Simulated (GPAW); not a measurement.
K3LiCl4 (ordered alloy, started on the rocksalt lattice) (Pm-3m), treated twice.

The structure was built from a prototype and need not be the compound's stable phase.

```xyz
8
Lattice="6.1821 0.0000 0.0000 0.0000 6.1821 0.0000 0.0000 0.0000 6.1821" Properties=species:S:1:pos:R:3 pbc="T T T"
Li    0.0000    0.0000    0.0000
Cl    3.0910    3.0910    3.0910
K     3.0910    3.0910    0.0000
Cl    0.0000    0.0000    3.0910
K     3.0910    0.0000    3.0910
Cl    0.0000    3.0910    0.0000
K     0.0000    3.0910    3.0910
Cl    3.0910    0.0000    0.0000
```

The structure was relaxed with PBE. The structure type comes from a generator and need not be one that this composition takes. The runs that relaxed it are not among those shown.

The first (GPAW, G0W0 on PBE, PAW, 2×2×2 mesh, 249 bands, screening to 60 eV, Godby-Needs plasmon pole) moved the gap on the mesh from 4.70 eV to 7.20 eV.

Question: What gap does the second give (GPAW, G0W0 on PBE, PAW, 2×2×2 mesh, 249 bands, screening to 60 eV, full frequency, Hilbert transform)?

7.20 eV, that is +0.004 eV from the first. These two treatments agree here; that need not hold for other pole counts or grids.

These stock PAW sets were not made for GW.

In the G0W0 run levels were corrected at 1 k point alone, so a gap called «on the mesh» is the least over those, and an edge elsewhere would be missed.

Wall times in the study that this comes from, which may hold more runs than are used here (GPAW, PBE, K3LiCl4, 8 atoms, cutoff 600 eV), all on 4 MPI ranks of Arm Neoverse V1, shared host:

| run | k-mesh | bands | screening cutoff | frequencies | wall time |
| --- | --- | --- | --- | --- | --- |
| SCF | 4×4×4 | – | – | – | 61 s |
| states at fixed density | 2×2×2 | 546 | – | – | 6 min |
| G0W0 | 2×2×2 | 249 | 60 eV | plasmon pole | 48 s |
| G0W0 | 2×2×2 | 249 | 60 eV | full frequency | 2.5 min |

Each time is that of one step. Some steps read the files of earlier runs, which need not all be listed here.

[Paths, hosts, dates, memory and timing lines, banners, echoed tables and standing remarks are left out of the program output.]

[Logs are printed without paths, hosts, clocks, repeated set-up lines and the standing remarks that a program may print on its own settings, such as how far it seeks lower states.]

[Runs of the session that timed out or met a known fault of the program may be left out.]

[Hosts, paths, dates, database ids (printed as entryN), source tags and the programs' standing remarks are cut or masked in the printed files.]
